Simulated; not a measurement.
**What BeBrF (built on the sites of a database entry of BaBrF) distorts into**

Wanted: the energy along a soft mode of BeBrF (built on the sites of a database entry of BaBrF) and the structure at the end.

Method: DFT PBEsol, scalar-relativistic, plane waves, PAW.

Report form: the programs' logs are mostly left out.

The structure was built from a prototype and need not be the compound's stable phase.

## (1) Starting point

The structure is tetragonal, space group P4/nmm (No. 129). Conventional cell: a = 3.244 Å, b = 3.244 Å, c = 8.278 Å, α = 90.00°, β = 90.00°, γ = 90.00°. Nearest to Be lie 4 F at 1.91 Å and 4 Br at 2.70 Å. Nearest to Br lie 4 Be at 2.70 Å. Nearest to F lie 4 Be at 1.91 Å. Farther neighbours and most contacts between anions are not listed.

Structure file:

```cif
data_structure
_symmetry_space_group_name_H-M 'P 1'
_symmetry_Int_Tables_number 1
_cell_length_a 3.2443
_cell_length_b 3.2443
_cell_length_c 8.2785
_cell_angle_alpha 90.000
_cell_angle_beta 90.000
_cell_angle_gamma 90.000
_cell_volume 87.14
loop_
_atom_site_label
_atom_site_type_symbol
_atom_site_fract_x
_atom_site_fract_y
_atom_site_fract_z
_atom_site_occupancy
Be1 Be 0.50000 0.00000 0.12264 1
Be2 Be 0.00000 0.50000 0.87736 1
Br3 Br 0.50000 0.00000 0.70509 1
Br4 Br 0.00000 0.50000 0.29491 1
F5 F 0.00000 0.00000 0.00000 1
F6 F 0.50000 0.50000 0.00000 1
```

## (2) The dispersion

The cell comes from relaxations at this level that are not shown. Stability and thermal properties need the whole zone. Linear response on a 4×4×2 q mesh gives force constants as far as a supercell of that size would, and the tensors from the zone-centre run are typed in so that the long-range dipole term is interpolated apart.

Contents of input.yaml:

```yaml
crystal:
  lattice:
    - [3.2443410384, 0.0, 0.0]
    - [0.0, 3.2443410384, 0.0]
    - [0.0, 0.0, 8.2784535916]
  atoms:
    - { symbol: Be, position: [0.5, 0.0, 0.1226424927] }
    - { symbol: Be, position: [0.0, 0.5, 0.8773575073] }
    - { symbol: Br, position: [0.5, 0.0, 0.7050946705] }
    - { symbol: Br, position: [0.0, 0.5, 0.2949053295] }
    - { symbol: F, position: [0.0, 0.0, 0.0] }
    - { symbol: F, position: [0.5, 0.5, 0.0] }
kpoints:
  mp_grid: { grid: [8, 8, 4] }
hamiltonian:
  xc: pbesol
scf:
  occupations: { method: fixed }
output:
  eigenvalues: true
phonons:
  method: dfpt
  qmesh: [4, 4, 2]
  temperatures: { t_max: 1000, t_step: 50 }
  qpath:
    path:
      - [[0.0, 0.0, 0.0], [0.0, 0.5, 0.0], [0.5, 0.5, 0.0], [0.0, 0.0, 0.0], [0.0, 0.0, 0.5], [0.0, 0.5, 0.5], [0.5, 0.5, 0.5], [0.0, 0.0, 0.5]]
      - [[0.0, 0.5, 0.0], [0.0, 0.5, 0.5]]
      - [[0.5, 0.5, 0.0], [0.5, 0.5, 0.5]]
    npoints: 10
  non_analytic_term:
    high_frequency_dielectric_tensor: [[4.7929, 0.0, 0.0], [0.0, 4.7929, 0.0], [0.0, 0.0, 3.3812]]
    born_effective_charges:
      - { species: Be, tensor: [[2.9519, 0.0, 0.0], [0.0, 2.9519, 0.0], [0.0, 0.0, 2.0641]] }
      - { species: Be, tensor: [[2.9519, 0.0, 0.0], [0.0, 2.9519, 0.0], [0.0, 0.0, 2.0641]] }
      - { species: Br, tensor: [[-1.6854, 0.0, 0.0], [0.0, -1.6854, 0.0], [0.0, 0.0, -0.5092]] }
      - { species: Br, tensor: [[-1.6854, 0.0, 0.0], [0.0, -1.6854, 0.0], [0.0, 0.0, -0.5092]] }
      - { species: F, tensor: [[-1.2665, 0.0, 0.0], [0.0, -1.2665, 0.0], [0.0, 0.0, -1.5549]] }
      - { species: F, tensor: [[-1.2665, 0.0, 0.0], [0.0, -1.2665, 0.0], [0.0, 0.0, -1.5549]] }
    source: "zone-centre run at this cell"
```

Started as:

```
$ dft run input.yaml --threads 8 --pin off --max-ram 14336MiB --backend cpu --events-out ev --progress --plain --runs-dir out
```

Elapsed: 2.1 min, on 8 threads of AMD EPYC 9R14 (Zen 4), shared host; peak memory 1.2 GiB; 15 min of CPU time.

This step gave:

```yaml
gap_on_the_k_mesh: 1.060 eV
volume_per_atom: 14.52 Å³
sum_rule_residual_before_enforcement: 5.69e-5 eV/Å²
lowest_frequency_on_the_path: -347.7 cm⁻¹
point_group: 4/mmm
highest_frequency_on_the_path_or_at_a_solved_wavevector: 638.1 cm⁻¹
highest_optical_mode_at_the_zone_centre_no_lo_to_term: 541.7 cm⁻¹
lowest_optical_zone_centre_mode: -347.7 cm⁻¹
lowest_mode_on_the_q_mesh_acoustic_modes_at_gamma_apart: -347.7 cm⁻¹
```

Frequencies (cm⁻¹) solved at each irreducible wavevector; negative means imaginary. Frequencies by wavevector, by row:

| q in reciprocal lattice units | star | mode 1 | mode 2 | mode 3 | mode 4 | mode 16 | mode 17 | mode 18 |
| --- | --- | --- | --- | --- | --- | --- | --- | --- |
| 0 0 0 | 1 | -347.7 | -347.7 | -327 | -327 | 497.2 | 497.2 | 541.7 |
| 0 0 -0.5 | 1 | -347.1 | -347.1 | -327.4 | -327.4 | 497.1 | 542.1 | 638 |
| 0 0.25 0 | 4 | -343.4 | -328.8 | -290.1 | -103.7 | 463.8 | 504.9 | 558.2 |
| 0 0.25 -0.5 | 4 | -343.4 | -328.7 | -290.5 | -110.1 | 463.8 | 520.8 | 532.8 |
| 0 -0.5 0 | 2 | -326.6 | -326.6 | -271.4 | -271.4 | 363.6 | 532 | 532 |
| 0 -0.5 -0.5 | 2 | -326.7 | -326.7 | -270.1 | -270.1 | 363.6 | 534 | 534 |
| 0.25 0.25 0 | 4 | -339.2 | -306.8 | -209.2 | -202.1 | 376.8 | 528.1 | 536.2 |
| 0.25 0.25 -0.5 | 4 | -338.6 | -306.3 | -214.9 | -198.5 | 376.4 | 529.9 | 531.5 |
| 0.25 -0.5 0 | 4 | -315.1 | -315.1 | -263.2 | -263.2 | 382.8 | 526.4 | 526.4 |
| 0.25 -0.5 -0.5 | 4 | -316 | -316 | -263.5 | -263.5 | 384.9 | 527.2 | 527.2 |
| -0.5 -0.5 0 | 1 | -323.9 | -323.9 | -240 | -240 | 376.4 | 545.6 | 545.6 |
| -0.5 -0.5 -0.5 | 1 | -323.3 | -323.3 | -240 | -240 | 374.5 | 545.6 | 545.6 |

Interpolated from a 4×4×2 q mesh, with the LO-TO term (at Γ the limit along the path; where Γ stands inside the path, tables give the limit on arrival). The phonon branches at the labelled points (cm⁻¹):

| point | branch 1 | branch 2 | branch 3 | branch 4 | branch 15 | branch 16 | branch 17 | branch 18 |
| --- | --- | --- | --- | --- | --- | --- | --- | --- |
| Γ | -348 | -327 | -327 | -58 | 461 | 497 | 497 | 542 |
| halfway | -343 | -329 | -290 | -104 | 365 | 464 | 505 | 558 |
| X | -327 | -327 | -272 | -272 | 364 | 364 | 532 | 532 |
| halfway | -315 | -315 | -263 | -263 | 383 | 383 | 526 | 526 |
| M | -324 | -324 | -240 | -240 | 376 | 376 | 546 | 546 |
| halfway | -339 | -307 | -209 | -202 | 339 | 377 | 528 | 536 |
| Γ | -348 | -327 | -327 | -58 | 461 | 497 | 497 | 542 |
| halfway | -347 | -347 | -327 | -327 | 497 | 497 | 542 | 638 |
| Z | -347 | -347 | -327 | -327 | 497 | 497 | 542 | 638 |
| halfway | -343 | -329 | -290 | -110 | 382 | 464 | 521 | 533 |
| R | -327 | -327 | -270 | -270 | 364 | 364 | 534 | 534 |
| halfway | -316 | -316 | -264 | -264 | 385 | 385 | 527 | 527 |
| A | -323 | -323 | -240 | -240 | 374 | 374 | 546 | 546 |
| halfway | -339 | -306 | -215 | -198 | 338 | 376 | 530 | 532 |
| Z | -347 | -347 | -327 | -327 | 497 | 497 | 542 | 638 |
| jump to X | -327 | -327 | -272 | -272 | 364 | 364 | 532 | 532 |
| halfway | -327 | -327 | -271 | -271 | 364 | 364 | 533 | 533 |
| R | -327 | -327 | -270 | -270 | 364 | 364 | 534 | 534 |
| jump to M | -324 | -324 | -240 | -240 | 376 | 376 | 546 | 546 |
| halfway | -324 | -324 | -240 | -240 | 375 | 375 | 546 | 546 |
| A | -323 | -323 | -240 | -240 | 374 | 374 | 546 | 546 |

Symmetry leaves 12 wavevectors to solve. The lowest mode among them, the acoustic zeros apart, lies at Γ and is imaginary, 347.7i cm⁻¹, so the energy falls along it.

## (3) The mode frozen in, largest atomic shift 0 Å

The mode followed lies at Γ with frequency 347.7i cm⁻¹ and is 2-fold degenerate, the softest among the wavevectors solved. At small amplitude the distorted cell has space group no. 39 by a symmetry search on the positions. The undistorted cell that holds it gives the zero of energy on the same k mesh.

input.yaml, the sections that differ from step 2:

```yaml
scf:
  occupations: { method: gaussian, width: 0.02 }
output:
  forces: true
  stress: true
  eigenvalues: true
# crystal, kpoints, hamiltonian: as in step 2
# phonons: removed
```

It took 0.61 s on 8 threads; peak memory 0.5 GiB; 3.3 s of CPU time.

Numbers from this step:

```yaml
pressure: 0.001552 GPa
energy_from_the_undistorted_cell: 0 meV/atom
```

At this level the gap is 1.06 eV on the k-mesh of the self-consistent run, which can miss the band edges.

## (4) The mode frozen in, largest atomic shift 0.6 Å

The atoms are moved along the unstable eigenvector, the largest shift by 0.6 Å, with the cell fixed.

input.yaml, the sections that differ from step 3:

```yaml
crystal:
  lattice:
    - [3.2443410384, 0.0, 0.0]
    - [0.0, 3.2443410384, 0.0]
    - [0.0, 0.0, 8.2784535916]
  atoms:
    - { symbol: Be, position: [0.6307704904, 0.1307704904, 0.1226424927] }
    - { symbol: Be, position: [0.1307704904, 0.6307704904, 0.8773575073] }
    - { symbol: Br, position: [0.4912835513, -0.0087164487, 0.7050946705] }
    - { symbol: Br, position: [-0.0087164487, 0.4912835513, 0.2949053295] }
    - { symbol: F, position: [-0.0253731056, -0.0253731056, 0.0] }
    - { symbol: F, position: [0.4746268944, 0.4746268944, 0.0] }
# kpoints, hamiltonian, scf, output: as in step 3
```

Run time: 0.99 s. Hardware: 8 threads; peak memory 0.48 GiB; 6.2 s of CPU time.

Numbers from this step:

- pressure: 7.965 GPa
- gap on the k-mesh: 1.639 eV
- energy from the undistorted cell: -166.6 meV/atom

The energy, extrapolated to zero smearing, is -166.63 meV/atom against the undistorted cell.

The run ends at a pressure of 7.97 GPa, with forces up to 0.93 eV/Å.

## (5) Energy along the mode, all amplitudes (two of the runs are shown above)

An imaginary frequency means negative curvature, so the energy should fall and then rise again as anharmonic terms take over.

Numbers from this step:

| Property | Result |
| --- | --- |
| depth at the lowest point sampled | 166.6 meV/atom |
| largest atomic shift at that point | 0.6 Å |

The energy from the parent by largest atomic shift:

| largest atomic shift (Å) | energy from the parent (meV/atom) |
| --- | --- |
| 0.000 | 0 |
| 0.040 | -1.19 |
| 0.080 | -4.74 |
| 0.140 | -14.3 |
| 0.220 | -33.9 |
| 0.320 | -66.7 |
| 0.450 | -115 |
| 0.600 | -167 |

Displacement at unit largest shift by atom:

| atom | x (Å) | y (Å) | z (Å) | size |
| --- | --- | --- | --- | --- |
| Be1 | 0.707 | 0.707 | 0.000 | 1.000 |
| Be2 | 0.707 | 0.707 | 0.000 | 1.000 |
| Br3 | -0.047 | -0.047 | 0.000 | 0.066 |
| Br4 | -0.047 | -0.047 | 0.000 | 0.066 |
| F5 | -0.137 | -0.137 | 0.000 | 0.194 |
| F6 | -0.137 | -0.137 | 0.000 | 0.194 |

The lowest of the steps tried is the last one, at 0.6 Å, 167 meV/atom below the parent; the bottom of the well need not coincide with a step.

## (6) Relaxation from the frozen mode

Starting from the lowest point found, all atoms and the cell are let go, so that strain and other modes of the same symmetry can join in.

input.yaml, as its differences from that of step 4:

```diff
@@ -17,3 +17,3 @@
 scf:
-  occupations: { method: gaussian, width: 0.02 }
+  occupations: { method: fixed }
 output:
@@ -22 +22,10 @@
   eigenvalues: true
+  write_density: true
+  write_potential: true
+  elf: true
+  volumetric_format: npy
+relax:
+  adjacent_minimum: "off"
+  f_tol: 0.002
+  max_steps: 120
+  cell: { stress_tol: 0.03 }
```

It took 2.1 min on 8 threads; peak memory 0.8 GiB.

Relaxation path (22 of 81):

| step | energy less that of the first step (eV) | largest force component (eV/Å) | pressure (GPa) | volume (Å³) |
| --- | --- | --- | --- | --- |
| 1 | 0.0000 | 0.5574 | 7.97 | 87.14 |
| 5 | -1.3194 | 0.8739 | -1.22 | 102.21 |
| 9 | -1.5034 | 0.0292 | 0.03 | 106.56 |
| 12 | -1.5034 | 0.0001 | 0.00 | 106.61 |
| 16 | -1.9652 | 0.0434 | 0.02 | 123.26 |
| 20 | -1.9715 | 0.0095 | 0.01 | 122.99 |
| 24 | -2.1247 | 0.0626 | 0.49 | 128.55 |
| 28 | -2.1487 | 0.0023 | -0.01 | 137.68 |
| 31 | -2.2344 | 0.0093 | 0.31 | 141.47 |
| 35 | -2.2369 | 0.0087 | 0.02 | 151.15 |
| 39 | -2.2933 | 0.0122 | 0.18 | 154.84 |
| 43 | -2.2927 | 0.0017 | -0.02 | 162.26 |
| 47 | -2.2926 | 0.0011 | 0.00 | 162.39 |
| 51 | -2.3291 | 0.0094 | -0.04 | 171.37 |
| 54 | -2.3286 | 0.0007 | 0.00 | 171.68 |
| 58 | -2.3533 | 0.0084 | -0.02 | 177.99 |
| 62 | -2.3692 | 0.0052 | 0.04 | 178.71 |
| 66 | -2.3675 | 0.0024 | 0.01 | 182.37 |
| 70 | -2.3756 | 0.0132 | -0.01 | 183.33 |
| 73 | -2.3746 | 0.0008 | 0.00 | 185.05 |
| 77* | -2.3791 | 0.0005 | 0.01 | 185.47 |
| 81* | -2.3795 | 0.0006 | 0.00 | 185.82 |

Relaxation steps marked * repeat the geometry before them on a plane-wave basis chosen anew for their cell, so energy and pressure can jump there. Other such steps can lie between the rows shown. Relaxation steps 42, 45, 52 were tried and not accepted.

Forces are held to the 4 operations that the run works with; a distortion that breaks them can't arise in this run.

| cell as run | before | after | change |
| --- | --- | --- | --- |
| a (Å) | 3.244 | 5.531 | +70.5 % |
| b (Å) | 3.244 | 5.531 | +70.5 % |
| c (Å) | 8.278 | 7.472 | -9.7 % |
| γ (°) | 90.00 | 54.38 | -39.6 % |
| volume (Å³/atom) | 14.52 | 30.97 | +113.3 % |

The atoms that moved most (Å, as changes of fractional coordinates times the final cell):

| atom | dx | dy | dz | length |
| --- | --- | --- | --- | --- |
| Be1 | 0.848 | 0.848 | -0.340 | 1.247 |
| Be2 | 0.848 | 0.848 | 0.340 | 1.247 |
| Br4 | -0.610 | -0.610 | -0.288 | 0.909 |
| Br3 | -0.610 | -0.610 | 0.288 | 0.909 |
| F6 | -0.239 | -0.239 | 0.000 | 0.337 |
| F5 | -0.239 | -0.239 | 0.000 | 0.337 |

Final coordinates:

```xyz
6
Lattice="5.2663 1.6921 0.0000 1.6921 5.2663 0.0000 0.0000 0.0000 7.4717" Properties=species:S:1:pos:R:3 pbc="T T T"
Be    4.3911    2.6040    0.5759
Be    2.6040    4.3911    6.8957
Br    1.9630    0.1759    5.5562
Br    0.1759    1.9630    1.9154
F    -0.4151   -0.4151    0.0000
F     3.0641    3.0641    0.0000
```

This step gave:

```
pressure          : 0.001518 GPa
gap on the k-mesh : 4.635 eV
volume per atom   : 30.97 Å³
```

Valence density in the ac plane at fractional y = 0.404, with atoms of Br and F within 0.2 Å of it. It is the smooth field of the valence electrons, not physical close to the nuclei.

Ten steps, logarithmic in the rise over the least value, from '_' (0.00 × 1e0 e/Å³) to '@' (9.51 × 1e0 e/Å³), each cell a mean:
```
________::++%%@@##--..________
________..--++++==::__________
__________..::::..____________
______________________________
______________________________
______________________________
______________________________
______________________________
______________________________
______________________________
________________________......
::..__________________..::----
==::..______________..--==++++
++--..____________..::==++++++
++==::____________..--==++--==
++==::____________..--==++====
==--..______......::--==++++++
::..______::--==--::::----==--
..______::==####**--::::::::::
________::**@@@@##==::......__
```
Columns run along a (5.5 Å), rows up along c (7.5 Å). Atoms in or near the plane, at fractional coordinates: Br at (0.90, 0.26), F at (0.44, 0.00).

ELF in the ac plane at fractional y = 0.404, with atoms of Br and F within 0.2 Å of it. It is the smooth field of the valence electrons, not physical close to the nuclei.

Ten even steps from '_' (0.00) to '@' (0.89), each cell a mean:
```
______..++%%%%%%%%**::____..__
________--**%%%%##==..________
__________--====--..__________
______________..______________
______________________________
______________________________
______________________________
______________________________
______________________________
________________________......
==::..____________..::++******
%%**--..________..--**%%@@@@@@
@@%%**--________::++##@@@@@@@@
@@@@##==..______--**%%@@##--==
##@@%%==________::**%%@@==____
@@@@%%--________..++%%@@**..--
@@@@**..__..::::..::##@@@@%%%%
%%##::__..++####++::--%%@@@@@@
**--____--%%@@%%%%++..==##%%##
::____..++@@%%##%%##::..==++==
```
Columns run along a (5.5 Å), rows up along c (7.5 Å). Atoms in or near the plane, at fractional coordinates: Br at (0.90, 0.26), F at (0.44, 0.00).

Electrostatic potential energy in the ac plane at fractional y = 0.404, with atoms of Br and F within 0.2 Å of it. With pseudopotentials it is smooth inside the atoms' cores, unlike the true potential.

Values in eV, 20 rows by 15 columns, each cell a mean:
```
  5   5   5   4   3 -10 -37 -42 -24  -3  -1   0   2   3   4
  5   5   5   4   4   1  -8 -12  -2   1   2   2   3   4   4
  5   5   5   4   4   3   3   2   3   3   3   3   4   4   5
  5   5   5   4   4   4   4   4   4   4   4   4   4   5   5
  5   5   5   5   4   4   4   4   4   4   5   5   5   5   5
  5   5   5   5   5   5   5   5   5   5   5   5   5   5   5
  5   5   5   5   5   5   5   5   5   5   5   5   5   5   5
  5   5   5   5   5   5   5   5   5   5   5   5   5   5   5
  5   5   5   5   5   5   5   5   5   5   5   5   5   5   5
  5   5   5   5   5   5   5   5   5   5   5   5   5   5   5
  5   5   5   5   5   5   5   5   5   5   5   5   5   4   4
  2   4   5   5   5   5   5   5   5   5   5   4   2   0   0
 -7   1   4   5   5   5   5   5   5   5   4   0 -13 -27 -24
-32  -4   3   5   5   5   5   5   4   4   2 -12 -43 -51 -50
-44  -8   3   4   5   5   4   4   4   3   0 -21 -50 -52 -52
-37  -5   3   5   5   4   4   3   2   1  -1 -16 -46 -52 -52
-11   1   4   5   5   4   3   2   0  -3  -4  -7 -21 -36 -33
  1   4   5   5   4   3   0  -3  -4  -8 -10  -6  -4  -4  -2
  4   5   5   5   4  -3 -25 -32 -17 -11 -13  -7  -1   2   3
  5   5   5   5   3 -15 -43 -48 -33  -8  -7  -4   0   3   4
```
Columns run along a (5.5 Å; values clipped at the 3rd and 97th percentile), rows up along c (7.5 Å). Atoms in or near the plane, at fractional coordinates: Br at (0.90, 0.26), F at (0.44, 0.00).

The distorted start has space group Aem2; the relaxation ends in Aem2.

## (7) The new phase in its own primitive cell

The relaxed structure is symmetrised, reduced to its primitive cell and relaxed tightly, as its phonons need.

Contents of input.yaml:

```yaml
crystal:
  lattice:
    - [7.4716667333, 0.0, 0.0]
    - [0.0, 2.5273366441, 4.9202748559]
    - [0.0, -2.5273366441, 4.9202748559]
  atoms:
    - { symbol: Be, position: [0.9229179649, 0.7473568094, 0.2473568094] }
    - { symbol: Be, position: [0.0770820351, 0.2473568094, 0.7473568094] }
    - { symbol: Br, position: [0.2563579615, 0.0963111955, 0.5963111955] }
    - { symbol: Br, position: [0.7436420385, 0.5963111955, 0.0963111955] }
    - { symbol: F, position: [0.0, 0.059651059, 0.059651059] }
    - { symbol: F, position: [0.0, 0.559651059, 0.559651059] }
kpoints:
  mp_grid: { grid: [4, 4, 4] }
hamiltonian:
  xc: pbesol
scf:
  occupations: { method: fixed }
output:
  forces: true
  stress: true
  eigenvalues: true
relax:
  adjacent_minimum: "off"
  f_tol: 0.001
  max_steps: 60
  cell: { stress_tol: 0.01 }
```

The job ended after 10 s (8 threads; peak memory 0.68 GiB).

Relaxation path:

| step | energy less that of the first step (eV) | largest force component (eV/Å) | pressure (GPa) | volume (Å³) |
| --- | --- | --- | --- | --- |
| 1 | 0.0000 | 0.0005 | 0.00 | 185.82 |
| 2 | 0.0000 | 0.0006 | 0.00 | 185.83 |
| 3 | -0.0001 | 0.0029 | 0.00 | 185.78 |
| 4 | -0.0002 | 0.0027 | 0.00 | 185.71 |
| 5 | -0.0004 | 0.0009 | 0.00 | 185.54 |
| 6* | -0.0001 | 0.0008 | 0.00 | 185.54 |
| 7 | -0.0004 | 0.0009 | 0.00 | 185.26 |
| 8* | -0.0002 | 0.0010 | 0.00 | 185.26 |
| 9 | -0.0002 | 0.0018 | 0.00 | 185.26 |
| 10 | -0.0002 | 0.0039 | -0.01 | 185.26 |
| 11 | -0.0002 | 0.0013 | -0.01 | 185.26 |
| 12 | -0.0004 | 0.0002 | 0.00 | 185.12 |
| 13 | -0.0005 | 0.0001 | 0.00 | 184.99 |
| 14* | -0.0003 | 0.0001 | 0.00 | 184.99 |

Relaxation steps marked * repeat the geometry before them on a plane-wave basis chosen anew for their cell, so energy and pressure can jump there. Relaxation step 10 was tried and not accepted.

Forces are held to the 4 operations that the run works with; a distortion that breaks them can't arise in this run.

| conventional cell, symmetrised | before | after | change |
| --- | --- | --- | --- |
| a (Å) | 7.472 | 7.383 | -1.2 % |
| b (Å) | 5.055 | 5.056 | +0.0 % |
| c (Å) | 9.841 | 9.911 | +0.7 % |
| volume (Å³/atom) | 30.97 | 30.83 | -0.5 % |

The atoms that moved most (Å, as changes of fractional coordinates times the final cell):

| atom | dx | dy | dz | length |
| --- | --- | --- | --- | --- |
| Br3 | 0.010 | 0.000 | 0.003 | 0.010 |
| Br4 | -0.010 | 0.000 | 0.003 | 0.010 |

Final coordinates:

```xyz
6
Lattice="7.3830 0.0000 0.0000 0.0000 2.5281 4.9555 0.0000 -2.5281 4.9555" Properties=species:S:1:pos:R:3 pbc="T T T"
Be    6.8122    1.2640    4.9279
Be    0.5708   -1.2640    4.9279
Br    1.9028   -1.2640    3.4349
Br    5.4802    1.2640    3.4349
F     0.0000    0.0000    0.5899
F     0.0000    0.0000    5.5454
```

This step gave:

| Quantity | Value |
| --- | --- |
| pressure | -9.94e-4 GPa |
| gap on the k-mesh | 4.620 eV |
| volume per atom | 30.83 Å³ |
| direct gap on mesh | 4.632 eV |

The largest force component left is 0.12 meV/Å and the pressure is -0.001 GPa, within the tolerances set. The cell now holds 30.83 Å³/atom.

(Continued in part 2 of 2.)

[Logs are printed without paths, hosts, clocks, repeated set-up lines and the standing remarks that a program may print on its own settings, such as how far it seeks lower states.]

[Hosts, paths, dates, database ids (printed as entryN), source tags and the programs' standing remarks are cut or masked in the printed files.]
